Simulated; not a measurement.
# Levels of theory for the phonons of ReS (built on the sites of a database entry of MnS), part 2 of 4

Which level is worth its cost for the vibrations of ReS (built on the sites of a database entry of MnS)?

DFT PBEsol, scalar-relativistic, plane waves, PAW (the session's first sound run).

So far. Step 4 (Relaxing to small forces for the phonons): The forces vanish by symmetry and the pressure is 0.006 GPa, within the tolerances set. The cell now holds 17.41 Å³/atom.

The structure was built from a prototype and need not be the compound's stable phase.

## (5) Phonons at this level, cutoff 420 eV, level PBEsol, PAW

Phonons at the base level, against which the other rungs are read.

File input.yaml:

```yaml
crystal:
  lattice:
    - [0.0, 2.5919131792, 2.5919131792]
    - [2.5919131792, 0.0, 2.5919131792]
    - [2.5919131792, 2.5919131792, 0.0]
  atoms:
    - { symbol: Re, position: [0.0, 0.0, 0.0] }
    - { symbol: S, position: [0.25, 0.25, 0.25] }
kpoints:
  mp_grid: { grid: [16, 16, 16] }
hamiltonian:
  xc: pbesol
scf:
  occupations: { method: methfessel_paxton, width: 0.2 }
output:
  eigenvalues: true
phonons:
  method: dfpt
  qmesh: [2, 2, 2]
  temperatures: { t_max: 1000, t_step: 50 }
  qpath:
    path:
      - [[0.0, 0.0, 0.0], [-0.5, -0.5, 0.0], [-0.375, -0.375, 0.25]]
      - [[-0.375, 0.0, 0.375], [0.0, 0.0, 0.0], [0.0, 0.0, 0.5], [-0.5, -0.25, 0.25], [-0.5, -0.5, 0.0]]
    npoints: 10
```

Command:

```
dft run input.yaml --threads 8 --pin off --max-ram 14336MiB --backend cpu --events-out ev --progress --plain --runs-dir out
```

Numbers of over 12 decimals in the logs are rounded to 6 here.

What it wrote:

```text
[...]
Crystal: 2 atoms, lattice volume = 34.825 Å³
Basis set: ecut = 420 eV, 701 PW (Γ), exchange–correlation on 50×50×50 points (8 copies of the dense FFT grid, shifted against one another)
Bands: 15, of which v1, the nominal top of the filled ones, is band 11 counted from 1 (10 counted from 0)
Symmetry: 24 space group operations
k-points: 145 of 4096 (time reversal used)
[...]
SCF iter   1: F=—  HF=-11621.560804 eV  |F-HF|=—  |Δ(HF+E_count)|=         —  Δρ=6.42e-3  dr2=6.38e-3  ethr=1.77e-3  ⟨swp⟩=5.0  Hψ=12091  notcnv=0
[...]
SCF iter   9: F=-11621.561375 eV  HF=-11621.561375 eV  |F-HF|=1.82e-12  |Δ(HF+E_count)|=  2.00e-11  S|Δr|=    0.00e0  Δρ=1.31e-7  dr2=7.57e-12  ethr=1.00e-12  ⟨swp⟩=5.1  Hψ=10641  notcnv=0
SCF 1 converged in 9 iterations: F = -11621.561375 eV  dr2 = 7.57e-12
[...]
phonons: the bands overlap, so this run is a metal and interpolates without the dipole-dipole term. If the crystal is really an insulator or semiconductor, its LO-TO splitting is missing
NSCF: frozen V_eff on 145 k-points
[...]
DFPT response loops at q = (0, 0, 0) (fractional): preconditioner auto → Kerker (q_TF=auto, 2.508 Å⁻¹) (partly filled bands, converged f_vac=0.000); β = 1.00, the filter's whole step (`scf.mixing.beta` (0.50) is not read by the response loops under this deck's `scf.mixing.preconditioner`; to damp them name `kerker` or `kerker_dos`, under which they read `scf.mixing.beta`, and type it under 1.00, their step now; both keys bind the ground state too); Broyden in place of MSR1
[...]
SCF converged after 9 iterations
[...]
Free energy (F): -11621.561375 eV
[...]
Internal energy: -11621.556133 eV  (E = F + TS)
E sigma→0 (E₀):  -11621.560065 eV
Entropy (-TS):   -0.005242 eV (-2.621 meV/atom)
Fermi energy:    14.042085 eV
[...]
--- Band table (eV; the first three rows and the last of 145) ---
  k-point 0: bands = [... 7 lower, 7.6974, 12.8564, 12.8564, 15.3147, 18.9680, 18.9680, 18.9680, 22.3612]
  k-point 1: bands = [... 7 lower, 7.7219, 12.8317, 12.8317, 15.4807, 18.7883, 18.9858, 18.9858, 22.0702]
  k-point 2: bands = [... 7 lower, 7.7902, 12.7764, 12.7764, 15.9229, 18.2832, 18.9756, 18.9756, 21.4236]
  k-point 144: bands = [... 7 lower, 9.3287, 11.3363, 12.5853, 14.0023, 15.2899, 16.8597, 21.8755, 22.1904]
--- Phonons (Γ-DFPT): 2 representative perturbations + reference (Σ response iterations 6) ---
  ASR residual: 5.196e-5 → 0.000e0 eV/Å²; symmetrization residual: 9.395e-7 eV/Å²
  ASR residual per site (eV/Å²): 5.20e-5 4.98e-5
  Γ frequencies (cm⁻¹): 0.00 0.00 0.00 423.10 423.10 423.10
--- Phonons (arbitrary-q DFPT): 3 irreducible q on the 2×2×2 mesh ---
  q = [0.0000, 0.0000, 0.0000] (star 1, of the zone-centre solve; hermiticity 1.04e-7, symmetrization 1.62e-13): -0.00 -0.00 0.00 423.10 423.10 423.10
  q = [0.0000, 0.0000, -0.5000] (star 4, 2 solved perturbations on 1098 of 4096 k-point pairs; hermiticity 2.23e-7, symmetrization 5.73e-14): -28.85 -28.85 122.46 419.41 419.41 423.21
  q = [0.0000, -0.5000, -0.5000] (star 3, 4 solved perturbations in 1940 linear systems a pass and spin channel, the states on 621 of 4096 k-point pairs; hermiticity 8.18e-7, symmetrization 9.46e-14): 31.97 31.97 140.80 397.55 397.55 407.55
  sum rule: each row above includes the acoustic sum rule's correction from the zone centre's row sums; it moved no ω² by more than (0.65 cm⁻¹)²
  mesh force constants: q→R imaginary residual 2.21e-17; ASR residual 5.196e-5 → 0.000e0 eV/Å²; symmetrization residual 1.776e-14 eV/Å²
  interpolated dispersion: 62 rows × 6 modes
  density of states and harmonic sums: on the 22×22×22 q-mesh, interpolated from the force constants of a 2×2×2 supercell (no non-analytic term)
  largest difference from the sums on the solved wave vectors: F 2.50e-2 eV, S 3.01e-5 and C_V 5.13e-6 eV/K
  zero-point energy: 0.085780 eV/cell   skipped modes (ω ≤ 0): 434, of them read as no rigid motion or as one in doubt: 431 (1.315e0 modes/cell left out, lowest -52.34 cm⁻¹)   left out of the sums: 2.19e-1 of the cell's modes: C_V's classical limit lies that fraction below 3 k_B per atom; for a crystal, a wire or a layer, F and S can be off by more, and a phonons.interpolated_qmesh denser along its periods is the remedy for the sampling
```

The job ended after 37 s (8 threads of Arm Neoverse V1, shared host; peak memory 1.6 GiB).

Numbers from this step:

```yaml
sum_rule_residual_before_enforcement: 5.20e-5 eV/Å²
lowest_frequency_on_the_path: -52.90 cm⁻¹
point_group: -43m
highest_frequency_on_the_path_or_at_a_solved_wavevector: 425.8 cm⁻¹
highest_optical_mode_at_the_zone_centre_no_lo_to_term: 423.1 cm⁻¹
lowest_optical_zone_centre_mode: 423.1 cm⁻¹
lowest_mode_on_the_q_mesh_acoustic_modes_at_gamma_apart: -28.85 cm⁻¹
```

Patterns of degenerate modes are one choice out of their space. The modes at Γ (shares of kinetic energy by element, %):

| mode | frequency (cm⁻¹) | symmetry | Re % | S % |
| --- | --- | --- | --- | --- |
| 1 | 0.0 | acoustic | 85 | 15 |
| 2 | 0.0 | acoustic | 85 | 15 |
| 3 | 0.0 | acoustic | 85 | 15 |
| 4 | 423.1 | T2 | 15 | 85 |
| 5 | 423.1 | T2 | 15 | 85 |
| 6 | 423.1 | T2 | 15 | 85 |

Displacements in mode 6 (423.1 cm⁻¹), the largest set to 1:
```
Re1 -0.17  0.00  0.00
S2   1.00  0.00  0.00
```

Interpolated from a 2×2×2 q mesh, rough between the solved points. Phonon branches along the path, in cm⁻¹:

| point | branch 1 | branch 2 | branch 3 | branch 4 | branch 5 | branch 6 |
| --- | --- | --- | --- | --- | --- | --- |
| Γ | 0 | 0 | 0 | 423 | 423 | 423 |
| halfway | 14 | 14 | 98 | 415 | 415 | 420 |
| X | 32 | 32 | 141 | 398 | 398 | 408 |
| halfway | 23 | 29 | 145 | 394 | 399 | 412 |
| U | -12 | 19 | 149 | 393 | 404 | 419 |
| jump to K | -12 | 19 | 149 | 393 | 404 | 419 |
| halfway | -24 | -21 | 106 | 414 | 419 | 425 |
| Γ | 0 | 0 | 0 | 423 | 423 | 423 |
| halfway | -20 | -20 | 88 | 421 | 421 | 423 |
| L | -29 | -29 | 122 | 419 | 419 | 423 |
| halfway | -39 | 25 | 140 | 402 | 411 | 424 |
| W | -53 | 55 | 154 | 390 | 402 | 420 |
| halfway | -33 | 45 | 148 | 393 | 400 | 415 |
| X | 32 | 32 | 141 | 398 | 398 | 408 |

The phonon branches as a text plot (rows in cm⁻¹):

```
    416 |********************************************************
    396 |         *************                       ***********
    376 |
    356 |
    336 |
    316 |
    296 |
    276 |
    256 |
    236 |
    216 |
    196 |
    176 |
    157 |               ****                            ******
    137 |         ******    ***                     ****      ***
    117 |       **             *              ******
     97 |      *                **          **
     77 |    **                   **       *
     57 |   *                       *     *              *****
     37 |  *      ******                 *             **     ***
     17 | *  *****     ****          *  *            **        *
     -3 |****            ***      *********
    -23 |                  *********       **********         *
    -43 |                                            *********
         Γ           X  U|K            Γ         L        W     X
```

Acoustic zeros apart, the lowest mode solved is imaginary, 28.9i cm⁻¹, so the energy falls along it.

## (6) Relaxation at the next level, cutoff 420 eV, level LDA, PAW

LDA is the simplest rung. It overbinds, so a smaller cell is to be expected. The cell is relaxed at this level first, starting from the base cell; the level goes from PBEsol, PAW to LDA, PAW.

This step: DFT LDA, scalar-relativistic, plane waves, PAW.

input.yaml, the sections that differ from step 5:

```yaml
hamiltonian:
  xc: lda
output:
  forces: true
  stress: true
  eigenvalues: true
relax:
  adjacent_minimum: "off"
  f_tol: 0.001
  max_steps: 60
  cell: { stress_tol: 0.01 }
# crystal, kpoints, scf: as in step 5
# phonons: removed
```

What it wrote:

```text
[...]
Crystal: 2 atoms, lattice volume = 34.825 Å³
Basis set: ecut = 420 eV, 701 PW (Γ)
Bands: 15, of which v1, the nominal top of the filled ones, is band 11 counted from 1 (10 counted from 0)
Symmetry: 24 space group operations
[...]
k-points: 145 of 4096 (time reversal used)
[...]
k-point 144: bands = [... 7 lower, 9.4582, 11.4035, 12.6798, 14.1354, 15.4208, 17.0458, 22.1134, 22.4169]
--- Relaxed structure (4 steps of the walk, 4 accepted, 2 SCFs on fresh bases) ---
[...]
cell:  # Å, volume = 34.2696 Å³
    - [0, 2.578060, 2.578060]
    - [2.578060, 0, 2.578060]
    - [2.578060, 2.578060, 0]
  atoms:
    - { symbol: Re, position: [0, 0, 0] }
    - { symbol: S, position: [0.25, 0.25, 0.25] }
[key lines of the parts left out:]
SCF converged after 7 iterations
Free energy (F): -11476.675713 eV
Fermi energy:    14.174847 eV
P = ⅓ Tr σ = -0.0000 GPa (-0.000 kbar)
```

Run time: 6.3 s. Hardware: 8 threads; peak memory 0.47 GiB; 45 s of CPU time.

The steps of the relaxation:

| step | energy less that of the first step (eV) | largest force component (eV/Å) | pressure (GPa) | volume (Å³) |
| --- | --- | --- | --- | --- |
| 1 | 0.0000 | 0.0000 | -3.16 | 34.83 |
| 2 | -0.0057 | 0.0000 | 0.35 | 34.21 |
| 3 | -0.0058 | 0.0000 | -0.01 | 34.27 |
| 4* | -0.0056 | 0.0000 | -0.01 | 34.27 |
| 5 | -0.0056 | 0.0000 | 0.00 | 34.27 |
| 6* | -0.0056 | 0.0000 | 0.00 | 34.27 |

Relaxation steps marked * repeat the geometry before them on a plane-wave basis chosen anew for their cell, so energy and pressure can jump there.

Forces are held to the 24 operations that the run works with; a distortion that breaks them can't arise in this run.

| conventional cell, symmetrised | before | after | change |
| --- | --- | --- | --- |
| a (Å) | 5.184 | 5.156 | -0.5 % |
| b (Å) | 5.184 | 5.156 | -0.5 % |
| c (Å) | 5.184 | 5.156 | -0.5 % |
| volume (Å³/atom) | 17.41 | 17.13 | -1.6 % |

The relaxed structure:

```xyz
2
Lattice="0.0000 2.5781 2.5781 2.5781 0.0000 2.5781 2.5781 2.5781 0.0000" Properties=species:S:1:pos:R:3 pbc="T T T"
Re    0.0000    0.0000    0.0000
S     1.2890    1.2890    1.2890
```

This step gave:

* pressure: -3.85e-5 GPa
* volume per atom: 17.13 Å³

The volume is 17.13 Å³/atom, -1.6 % against the base level.

## (7) Phonons at this level, cutoff 420 eV, level LDA, PAW

Phonons at this level's own cell.

File input.yaml:

```yaml
crystal:
  lattice:
    - [0.0, 2.5780599885, 2.5780599885]
    - [2.5780599885, 0.0, 2.5780599885]
    - [2.5780599885, 2.5780599885, 0.0]
  atoms:
    - { symbol: Re, position: [0.0, 0.0, 0.0] }
    - { symbol: S, position: [0.25, 0.25, 0.25] }
kpoints:
  mp_grid: { grid: [16, 16, 16] }
hamiltonian:
  xc: lda
scf:
  occupations: { method: methfessel_paxton, width: 0.2 }
output:
  eigenvalues: true
phonons:
  method: dfpt
  qmesh: [2, 2, 2]
  temperatures: { t_max: 1000, t_step: 50 }
  qpath:
    path:
      - [[0.0, 0.0, 0.0], [-0.5, -0.5, 0.0], [-0.375, -0.375, 0.25]]
      - [[-0.375, 0.0, 0.375], [0.0, 0.0, 0.0], [0.0, 0.0, 0.5], [-0.5, -0.25, 0.25], [-0.5, -0.5, 0.0]]
    npoints: 10
```

What it wrote:

```text
[...]
Crystal: 2 atoms, lattice volume = 34.270 Å³
Basis set: ecut = 420 eV, 645 PW (Γ), exchange–correlation on 50×50×50 points (8 copies of the dense FFT grid, shifted against one another)
Bands: 15, of which v1, the nominal top of the filled ones, is band 11 counted from 1 (10 counted from 0)
Symmetry: 24 space group operations
k-points: 145 of 4096 (time reversal used)
[...]
k-point 144: bands = [... 7 lower, 9.4582, 11.4035, 12.6798, 14.1354, 15.4208, 17.0458, 22.1134, 22.4169]
[...]
ASR residual: 4.092e-5 → 0.000e0 eV/Å²; symmetrization residual: 2.665e-6 eV/Å²
  ASR residual per site (eV/Å²): 4.09e-5 2.73e-5
  Γ frequencies (cm⁻¹): 0.00 0.00 0.00 430.40 430.40 430.40
--- Phonons (arbitrary-q DFPT): 3 irreducible q on the 2×2×2 mesh ---
[...]
interpolated dispersion: 62 rows × 6 modes
[...]
[key lines of the parts left out:]
SCF converged after 9 iterations
Free energy (F): -11476.675713 eV
Fermi energy:    14.174845 eV
```

The job ended after 35 s (8 threads; peak memory 1.5 GiB).

Patterns of degenerate modes are one choice out of their space. Modes at Γ, with each element's share of the kinetic energy:

| mode | frequency (cm⁻¹) | symmetry | Re % | S % |
| --- | --- | --- | --- | --- |
| 1 | 0.0 | acoustic | 85 | 15 |
| 2 | 0.0 | acoustic | 85 | 15 |
| 3 | 0.0 | acoustic | 85 | 15 |
| 4 | 430.4 | T2 | 15 | 85 |
| 5 | 430.4 | T2 | 15 | 85 |
| 6 | 430.4 | T2 | 15 | 85 |

The highest optical mode at the zone centre (no LO-TO term) is 430.4 cm⁻¹, +7.3 cm⁻¹ against the base run, at a volume -1.6 % from the base. Acoustic zeros apart, the lowest mode solved is imaginary, 29.6i cm⁻¹, so the energy falls along it.

## (8) Relaxation at the next level, cutoff 420 eV, level PBE, PAW

PBE is the common GGA; it tends to give cells a little large. The cell is relaxed at this level first, starting from the base cell; the level goes from PBEsol, PAW to PBE, PAW.

This step: DFT PBE, scalar-relativistic, plane waves, PAW.

File input.yaml:

```yaml
crystal:
  lattice:
    - [0.0, 2.5919131792, 2.5919131792]
    - [2.5919131792, 0.0, 2.5919131792]
    - [2.5919131792, 2.5919131792, 0.0]
  atoms:
    - { symbol: Re, position: [0.0, 0.0, 0.0] }
    - { symbol: S, position: [0.25, 0.25, 0.25] }
kpoints:
  mp_grid: { grid: [16, 16, 16] }
hamiltonian:
  xc: pbe
scf:
  occupations: { method: methfessel_paxton, width: 0.2 }
output:
  forces: true
  stress: true
  eigenvalues: true
relax:
  adjacent_minimum: "off"
  f_tol: 0.001
  max_steps: 60
  cell: { stress_tol: 0.01 }
```

What it wrote:

```text
[...]
Crystal: 2 atoms, lattice volume = 34.825 Å³
Basis set: ecut = 420 eV, 701 PW (Γ), exchange–correlation on 50×50×50 points (8 copies of the dense FFT grid, shifted against one another)
Bands: 15, of which v1, the nominal top of the filled ones, is band 11 counted from 1 (10 counted from 0)
Symmetry: 24 space group operations
[...]
k-points: 145 of 4096 (time reversal used)
[...]
k-point 144: bands = [... 7 lower, 8.9577, 11.1184, 12.2626, 13.5996, 14.8684, 16.3309, 21.3507, 21.5479]
--- Relaxed structure (4 steps of the walk, 4 accepted, 1 SCFs on fresh bases) ---
[...]
cell:  # Å, volume = 35.8995 Å³
    - [0, 2.618299, 2.618299]
    - [2.618299, 0, 2.618299]
    - [2.618299, 2.618299, 0]
  atoms:
    - { symbol: Re, position: [0, 0, 0] }
    - { symbol: S, position: [0.250000, 0.250000, 0.250000] }
[key lines of the parts left out:]
SCF converged after 6 iterations
Free energy (F): -11769.462376 eV
Fermi energy:    13.650538 eV
P = ⅓ Tr σ = 0.0022 GPa (0.022 kbar)
```

Run time: 5.6 s. Hardware: 8 threads; peak memory 0.48 GiB; 40 s of CPU time.

Relaxation path:

| step | energy less that of the first step (eV) | largest force component (eV/Å) | pressure (GPa) | volume (Å³) |
| --- | --- | --- | --- | --- |
| 1 | 0.0000 | 0.0000 | 5.79 | 34.83 |
| 2 | -0.0183 | 0.0000 | -0.35 | 35.97 |
| 3 | -0.0184 | 0.0000 | -0.02 | 35.90 |
| 4 | -0.0184 | 0.0000 | 0.00 | 35.90 |
| 5* | -0.0189 | 0.0000 | 0.00 | 35.90 |

Relaxation steps marked * repeat the geometry before them on a plane-wave basis chosen anew for their cell, so energy and pressure can jump there.

The run keeps the 24 symmetry operations that it works with, so distortions that break them were not tested.

| conventional cell, symmetrised | before | after | change |
| --- | --- | --- | --- |
| a (Å) | 5.184 | 5.237 | +1.0 % |
| b (Å) | 5.184 | 5.237 | +1.0 % |
| c (Å) | 5.184 | 5.237 | +1.0 % |
| volume (Å³/atom) | 17.41 | 17.95 | +3.1 % |

Final coordinates:

```
Re S
1.0
     0.00000    2.61830    2.61830
     2.61830    0.00000    2.61830
     2.61830    2.61830    0.00000
Re S
1 1
Direct
  0.00000 0.00000 0.00000
  0.25000 0.25000 0.25000
```

The volume is 17.95 Å³/atom, +3.1 % against the base level.

The cell grew by 3.1 % in volume.

## (9) Phonons at this level, cutoff 420 eV, level PBE, PAW

Phonons at this level's own cell.

File input.yaml:

```yaml
crystal:
  lattice:
    - [0.0, 2.6182994285, 2.6182994285]
    - [2.6182994285, 0.0, 2.6182994285]
    - [2.6182994285, 2.6182994285, 0.0]
  atoms:
    - { symbol: Re, position: [0.0, 0.0, 0.0] }
    - { symbol: S, position: [0.25, 0.25, 0.25] }
kpoints:
  mp_grid: { grid: [16, 16, 16] }
hamiltonian:
  xc: pbe
scf:
  occupations: { method: methfessel_paxton, width: 0.2 }
output:
  eigenvalues: true
phonons:
  method: dfpt
  qmesh: [2, 2, 2]
  temperatures: { t_max: 1000, t_step: 50 }
  qpath:
    path:
      - [[0.0, 0.0, 0.0], [-0.5, -0.5, 0.0], [-0.375, -0.375, 0.25]]
      - [[-0.375, 0.0, 0.375], [0.0, 0.0, 0.0], [0.0, 0.0, 0.5], [-0.5, -0.25, 0.25], [-0.5, -0.5, 0.0]]
    npoints: 10
```

What it wrote:

```text
[...]
Crystal: 2 atoms, lattice volume = 35.899 Å³
Basis set: ecut = 420 eV, 725 PW (Γ), exchange–correlation on 50×50×50 points (8 copies of the dense FFT grid, shifted against one another)
Bands: 15, of which v1, the nominal top of the filled ones, is band 11 counted from 1 (10 counted from 0)
Symmetry: 24 space group operations
k-points: 145 of 4096 (time reversal used)
[...]
k-point 144: bands = [... 7 lower, 8.9577, 11.1184, 12.2626, 13.5996, 14.8684, 16.3309, 21.3507, 21.5479]
[...]
ASR residual: 7.297e-6 → 0.000e0 eV/Å²; symmetrization residual: 2.675e-6 eV/Å²
  ASR residual per site (eV/Å²): 7.30e-6 4.28e-6
  Γ frequencies (cm⁻¹): 0.00 0.00 0.00 405.64 405.64 405.64
--- Phonons (arbitrary-q DFPT): 3 irreducible q on the 2×2×2 mesh ---
[...]
interpolated dispersion: 62 rows × 6 modes
[...]
[key lines of the parts left out:]
SCF converged after 9 iterations
Free energy (F): -11769.462376 eV
Fermi energy:    13.650538 eV
```

Wall time 38 s (8 threads); peak memory 1.6 GiB.

The highest optical mode at the zone centre (no LO-TO term) is 405.6 cm⁻¹, -17.5 cm⁻¹ against the base run, at a volume +3.1 % from the base. Acoustic zeros apart, the lowest mode solved is imaginary, 15.0i cm⁻¹, so the energy falls along it.

[end of part 2 of 4]

[Logs are printed without paths, hosts, clocks, repeated set-up lines and the standing remarks that a program may print on its own settings, such as how far it seeks lower states.]

[Hosts, paths, dates, database ids (printed as entryN), source tags and the programs' standing remarks are cut or masked in the printed files.]
